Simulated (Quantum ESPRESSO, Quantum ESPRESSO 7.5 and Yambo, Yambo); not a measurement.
**HfS2 (1T monolayer): G0W0 with Yambo, start to end**

How does a plane-wave GW calculation on HfS2 (1T monolayer) run from the first input to the gap?

Main program and level: Quantum ESPRESSO 7.5 and Yambo 5.3.0; PBE and many-body steps on it, plane waves.

Report form: the programs' logs are mostly left out.

### Step 1. The structure

The cell holds 3 atoms: 1 Hf and 2 S. Cell: a = 3.650 Å, b = 3.650 Å, c = 16.000 Å, α = 90.0°, β = 90.0°, γ = 120.0°. Vacuum lies along c.

The structure was relaxed with PBE. The runs that relaxed it are not among those shown. Spin-orbit coupling is left out unless a step names it.

### Step 2. Ground state

This step: Quantum ESPRESSO 7.5; DFT, PBE, plane waves, norm-conserving pseudopotentials.

The ground-state density comes first.

Contents of pw.in:

```
&control
  calculation = 'scf'
  prefix = 'x'
  outdir = 'o'
  pseudo_dir = 'pseudo'
/
&system
  ibrav = 0
  nat = 3
  ntyp = 2
  ecutwfc = 50.0
  nbnd = 17
  force_symmorphic = .true.
/
&electrons
  conv_thr = 1e-10
  electron_maxstep = 80
  mixing_beta = 0.5
/
ATOMIC_SPECIES
  Hf 178.49 Hf.upf
  S 32.06 S.upf
CELL_PARAMETERS angstrom
  3.6503294303 -0.0000000001 0.0000000000
  -1.8251647151 3.1612780188 0.0000000000
  0.0000000000 0.0000000000 16.0000000000
ATOMIC_POSITIONS crystal
  Hf 0.0000000000 0.0000000000 0.5000000000
  S 0.3333333333 0.6666666667 0.5903235816
  S 0.6666666667 0.3333333333 0.4096764184
K_POINTS automatic
  9 9 1 0 0 0
```

Run with:

```bash
> OMP_NUM_THREADS=1 mpirun -n 8 pw.x -nk 8 -in pw.in > pw.out
```

Elapsed: 8.7 s, on 8 MPI ranks of Intel Xeon Platinum 8488C (Sapphire Rapids), shared host; peak memory 0.72 GiB.

This step gave:

| Quantity | Value |
| --- | --- |
| total energy | -2140.4697 eV |
| gap | 1.352 eV |
| k of the valence top | 0, 0, 0 |
| k of the conduction bottom | 0, 0.4444, 0 |
| least direct gap | 2.101 eV |

The gap is indirect, with the least direct gap 0.75 eV higher.

### Step 3. Bands along the symmetry lines

Levels along a band path, at the cheap level, show where the edges lie and whether the meshes to come will hold them.

Contents of pw.in:

```
&control
  calculation = 'bands'
  prefix = 'x'
  outdir = 'o'
  pseudo_dir = 'pseudo'
/
&system
  ibrav = 0
  nat = 3
  ntyp = 2
  ecutwfc = 50.0
  nbnd = 18
  force_symmorphic = .true.
/
&electrons
  conv_thr = 1e-9
  electron_maxstep = 80
  diago_full_acc = .true.
  diago_thr_init = 5e-6
/
ATOMIC_SPECIES
  Hf 178.49 Hf.upf
  S 32.06 S.upf
CELL_PARAMETERS angstrom
  3.6503294303 -0.0000000001 0.0000000000
  -1.8251647151 3.1612780188 0.0000000000
  0.0000000000 0.0000000000 16.0000000000
ATOMIC_POSITIONS crystal
  Hf 0.0000000000 0.0000000000 0.5000000000
  S 0.3333333333 0.6666666667 0.5903235816
  S 0.6666666667 0.3333333333 0.4096764184
K_POINTS crystal
  25
  0.00000000 0.00000000 0.00000000 1
  0.06250000 0.00000000 0.00000000 1
  0.12500000 0.00000000 0.00000000 1
  0.18750000 0.00000000 0.00000000 1
  0.25000000 0.00000000 0.00000000 1
  0.31250000 0.00000000 0.00000000 1
  0.37500000 0.00000000 0.00000000 1
  0.43750000 0.00000000 0.00000000 1
  0.50000000 0.00000000 0.00000000 1
  0.47916667 0.04166667 0.00000000 1
  0.45833333 0.08333333 0.00000000 1
  0.43750000 0.12500000 0.00000000 1
  0.41666666 0.16666666 0.00000000 1
  0.39583333 0.20833333 0.00000000 1
  0.37500000 0.25000000 0.00000000 1
  0.35416666 0.29166666 0.00000000 1
  0.33333333 0.33333333 0.00000000 1
  0.29166666 0.29166666 0.00000000 1
  0.25000000 0.25000000 0.00000000 1
  0.20833333 0.20833333 0.00000000 1
  0.16666666 0.16666666 0.00000000 1
  0.12500000 0.12500000 0.00000000 1
  0.08333333 0.08333333 0.00000000 1
  0.04166667 0.04166667 0.00000000 1
  0.00000000 0.00000000 0.00000000 1
```

Elapsed: 5.4 s, on 8 MPI ranks; peak memory 0.65 GiB.

Numbers from this step:

```
gap                        : 1.333 eV
k of the valence top       : 0, 0, 0
k of the conduction bottom : 0.5, 0, 0
least direct gap           : 2.101 eV
```

The gap is 1.333 eV, −0.019 eV from the run before at this level.

The electronic bands at the labelled points (eV, zero at the top of the highest filled band):

```
  point  band 9  band 10  band 11  band 12  band 13  band 14  band 15  band 16
      Γ   -2.59    -0.83     0.00     0.00     2.10     2.10     2.85     5.32
halfway   -2.34    -2.33    -0.88    -0.49     1.72     3.35     3.71     5.05
      M   -2.36    -2.21    -1.24    -1.04     1.33     4.12     4.16     6.24
halfway   -2.34    -2.17    -1.84    -1.32     2.15     3.86     3.95     5.64
      K   -3.35    -1.80    -1.80    -1.73     2.81     3.65     3.65     5.93
halfway   -2.65    -2.08    -1.52    -0.53     2.45     2.70     4.13     5.04
      Γ   -2.59    -0.83     0.00     0.00     2.10     2.10     2.85     5.32
```

### Step 4. Empty states on the mesh, 6×6×1 mesh, 257 bands

The sums over transitions need many empty states on a uniform mesh; this step solves for them.

Contents of pw.in:

```
&control
  calculation = 'nscf'
  prefix = 'x'
  outdir = 'o'
  pseudo_dir = 'pseudo'
/
&system
  ibrav = 0
  nat = 3
  ntyp = 2
  ecutwfc = 50.0
  nbnd = 257
  force_symmorphic = .true.
/
&electrons
  conv_thr = 1e-9
  electron_maxstep = 80
  diago_full_acc = .true.
  diago_thr_init = 5e-6
/
ATOMIC_SPECIES
  Hf 178.49 Hf.upf
  S 32.06 S.upf
CELL_PARAMETERS angstrom
  3.6503294303 -0.0000000001 0.0000000000
  -1.8251647151 3.1612780188 0.0000000000
  0.0000000000 0.0000000000 16.0000000000
ATOMIC_POSITIONS crystal
  Hf 0.0000000000 0.0000000000 0.5000000000
  S 0.3333333333 0.6666666667 0.5903235816
  S 0.6666666667 0.3333333333 0.4096764184
K_POINTS automatic
  6 6 1 0 0 0
```

Run with:

```bash
> OMP_NUM_THREADS=1 mpirun -n 8 pw.x -nk 4 -in pw.in > pw.out
```

Run time: 20 s. Hardware: 8 MPI ranks; peak memory 1.2 GiB; 2.6 min of CPU time.

Numbers from this step:

```
gap                                                           : 1.333 eV
k of the valence top                                          : 0, 0, 0
k of the conduction bottom                                    : 0, -0.5, 0
least direct gap                                              : 2.101 eV
k points computed                                             : 7
lowest point of the top converged band, above the valence top : 68.4268 eV
```

On this mesh the gap is 1.333 eV.

### Step 5. Conversion and set-up

This step: Yambo 5.3.0; conversion and set-up on PBE, plane waves, norm-conserving pseudopotentials.

The states are converted to the many-body program's format and the q mesh is built.

Run with:

```bash
> (cd o/x.save; p2y > p2y.log; mv SAVE ../..); yambo > setup.log
```

### Step 6. Screening and self-energy, 6×6×1 mesh, 257 bands, screening to 163.3 eV

G0W0 replaces the xc potential by the self-energy, built once from these orbitals. Only a window of levels is corrected, while the sums run over the empty bands that the input names.

This step: G0W0 on PBE, plane waves, norm-conserving pseudopotentials.

Contents of gw3.in:

```
HF_and_locXC
gw0
dyson
ppa
em1d
rim_cut
rim_w
RandQpts= 3000000
RandGvec= 100 RL
CUTGeo= "slab z"
RandGvecW= 9 RL
EXXRLvcs= 50 Ry
VXCRLvcs= 200 Ry
Chimod= "HARTREE"
% BndsRnXp
 1 | 257 |
%
NGsBlkXp= 12 Ry
% LongDrXp
 1 | 1 | 0 |
%
% GbndRnge
 1 | 257 |
%
DysSolver= "n"
ExtendOut
PPAPntXp= 27.21138 eV
% QPkrange
 1 | 1 | 11 | 14 |
 4 | 4 | 11 | 14 |
%
```

Run with:

```bash
> OMP_NUM_THREADS=1 mpirun -n 8 yambo -F gw3.in -J gw3 -C gw3 > gw3.log
```

This step gave:

```yaml
g0w0_gap_on_the_points_computed: 2.973 eV
starting_gap_on_the_mesh: 1.333 eV
k_of_the_valence_top: 0, 0, 0
k_of_the_conduction_bottom: 0, -0.5, 0
least_direct_g0w0_gap_on_the_computed_points: 3.956 eV
z_at_the_valence_top: 0.7551
z_at_the_conduction_bottom: 0.7706
```

The gap on the mesh goes from 1.33 eV to 2.97 eV, a correction of +1.64 eV.

Limits: finite bands, cutoff and mesh; no spin-orbit coupling. v1 is the top filled band, c1 the lowest empty one. Levels before and after the correction, in eV, zero at the valence-band top of each column:

```
           conduction bottom  valence top
Kohn-Sham               1.33         0.00
     G0W0               2.97         0.00
```

```
                   level  energy (eV)
Kohn-Sham        Γ v2-v1        0.000
Kohn-Sham        Γ c1-c2        2.101
Kohn-Sham  (0 -0.5 0) v2       -1.238
Kohn-Sham  (0 -0.5 0) v1       -1.045
Kohn-Sham  (0 -0.5 0) c1        1.333
Kohn-Sham  (0 -0.5 0) c2        4.116
     G0W0        Γ v2-v1        0.000
     G0W0        Γ c1-c2        3.956
     G0W0  (0 -0.5 0) v2       -1.378
     G0W0  (0 -0.5 0) v1       -1.136
     G0W0  (0 -0.5 0) c1        2.973
     G0W0  (0 -0.5 0) c2        6.206
```

### Step 7. Where the time went

Times are wall times on the hardware named with each run, good to a factor of about two.

```
                          step    time  memory (GiB)
                  ground state   8.7 s          0.72
bands along the symmetry lines   5.4 s          0.65
      empty states on the mesh    20 s           1.2
```

### Step 8. Results

```yaml
pbe_gap: 1.33 eV, indirect
g0w0_gap_on_the_mesh: 2.97 eV
gw_settings: 6×6×1 mesh, 257 bands, screening to 163.3 eV, Godby-Needs plasmon pole
known_limits: not at the basis limit; no spin-orbit coupling
```

**Reading.** G0W0 moves the gap on the mesh from 1.33 eV to 2.97 eV (+1.64 eV), with Z of 0.76 and 0.77 at the edges. Only 2 of the mesh's irreducible points were corrected, so a valley elsewhere could overtake. The dearest step here is «screening and self-energy». Bands and cutoff are finite, so the gap is not at the basis limit. The miss can reach some tenths of an eV and take either sign; the mesh is an error of its own. In the G0W0 run levels were corrected at 2 k points alone, so a gap called «on the mesh» is the least over those, and an edge elsewhere would be missed. The many-body steps are scalar-relativistic: spin-orbit coupling is not in them.

[Paths, hosts, dates, memory and timing lines, banners, echoed tables and standing remarks are left out of the program output.]

[Logs are printed without paths, hosts, clocks, repeated set-up lines and the standing remarks that a program may print on its own settings, such as how far it seeks lower states.]

[Runs of the session that timed out or met a known fault of the program may be left out.]

[Hosts, paths, dates, database ids (printed as entryN), source tags and the programs' standing remarks are cut or masked in the printed files.]
